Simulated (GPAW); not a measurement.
## 1T-HfS2 monolayer: dipole along the normal against field, fitted and tested on a withheld row

System: 1T-HfS2 monolayer, 2 S and 1 Hf in the cell. Cell as run: a = 3.653, b = 3.653, c = 20.896 Å, angles 90.0, 90.0, 120.0°, 3 atoms. From the study “1T-HfS2 monolayer in an electric field”.

Method: GPAW, PAW setups; layer in a repeated cell with vacuum, relaxation of atoms and in-plane cell; induced dipole against applied field (GPAW 26.7.0). Settings shared by all rows: cutoff 400 eV. The levels nearest the Fermi level on the mesh lie 1.34 eV apart, so the slab is gapped there: the smearing puts the Fermi level inside the gap, and from either face the ionisation energy is the work function plus 0.64 eV. Both are Kohn-Sham levels on the mesh, and semilocal gaps are too small, so the affinity tends to come out too large and the ionisation energy too small. The layer's cell and atoms come from the relaxation; spin-orbit coupling and temperature are left out.

The table, with one value held back:

```
field (V/Å)  dipole along the normal (e·Å)
       -0.2                        -0.0598
       -0.1                        -0.0299
      -0.05                        -0.0150
          0                        -0.0002
       0.05                         0.0149
        0.1                              ?
        0.2                         0.0598
        0.3                         0.0897
```

Fit the rows given and predict the dipole along the normal at field = 0.1 V/Å.

**Law.** In a weak field the induced dipole is proportional to the field, so the points should lie on a straight line whose intercept is the permanent dipole. In symbols, p = c0 + c1 F, with dipole along the normal in e·Å.

**Fit.** Least squares on 7 rows: the means are 0.0285714 for F and 0.0085 for the value; the sums about the means are Sxx = 0.179286 and Sxy = 0.053615. So c1 = Sxy/Sxx = 0.299048 and c0 = 0.0085 − c1 × 0.0285714 = -4.4223e-5.

```
field (V/Å)  computed       fit  computed − fit
       -0.2   -0.0598  -0.05985         0.00005
       -0.1   -0.0299  -0.02995         0.00005
      -0.05   -0.0150  -0.01500         0.00000
          0   -0.0002  -0.00004        -0.00016
       0.05    0.0149   0.01491        -0.00001
        0.2    0.0598   0.05977         0.00003
        0.3    0.0897   0.08967         0.00003
```

The slope, 0.299 e Å²/V, is the response of the cell; times 14.40 eV Å it is a polarisability volume α of 4.31 Å³. Over the cell's area of 11.56 Å², 4πα/A = 4.68 Å, which in a slab model is d (1 − 1/ε).

**Prediction.** At field = 0.1 V/Å the law predicts 0.02986 e·Å. The computed value is 0.0299 e·Å, within one unit of its last digit of the prediction. The row lies between fitted rows, so this is an interpolation. The miss is of the size of the rounding of the printed values.

Wall times in the study that this comes from, which may hold more runs than are used here (GPAW, whole script, PBE, HfS2, 3 atoms, k-mesh 9×9, cutoff 400 eV): 8 runs, 23 to 85 s each, on 1 thread of Arm Neoverse V2, shared host.

[Logs are printed without paths, hosts, clocks, repeated set-up lines and the standing remarks that a program may print on its own settings, such as how far it seeks lower states.]

[Hosts, paths, dates, database ids (printed as entryN), source tags and the programs' standing remarks are cut or masked in the printed files.]
